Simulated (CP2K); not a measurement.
Two runs for the N K edge of piperidine. Run A: CP2K XAS_TDP, all-electron GAPW, PBEh(45%), aug-cc-pVDZ, TDA, no relativity. Run B differs in one setting.

First lines with a strength over 0.0015. A:

```
                    atom  energy (eV)  states  strength, one atom
N4 (bonded to 2 C and H)       397.62       1              0.0120
                               399.10       1              0.0034
                               399.33       1              0.0017
                               399.65       1              0.0066
                               399.71       1              0.0044
```

B:

```
                    atom  energy (eV)  states  strength, one atom
N4 (bonded to 2 C and H)       402.70       1              0.0119
                               404.18       1              0.0034
                               404.40       1              0.0017
                               404.73       1              0.0066
                               404.79       1              0.0043
```

Q: Which was it: the functional, scalar relativity switched on, the basis, GW2X switched on?

GW2X switched on. GW2X shifts an atom's lines together and keeps their spacings. Against PBEh(45%) in aug-cc-pVDZ, the leading line moves by +5.08 eV, to 402.70 eV.

What the underlying runs cost (CP2K, core-level spectrum, PBEh(45%), all-electron, C5H11N, 17 atoms, basis aug-cc-pVDZ): 2 runs, 47 s to 1.7 min each, on 2 threads of Intel Xeon 6975P-C (Granite Rapids), shared host.

[Banner, clock and machine lines of the logs are left out without a mark of their own.]

[Logs are printed without paths, hosts, clocks, repeated set-up lines and the standing remarks that a program may print on its own settings, such as how far it seeks lower states.]

[Hosts, paths, dates, database ids (printed as entryN), source tags and the programs' standing remarks are cut or masked in the printed files.]
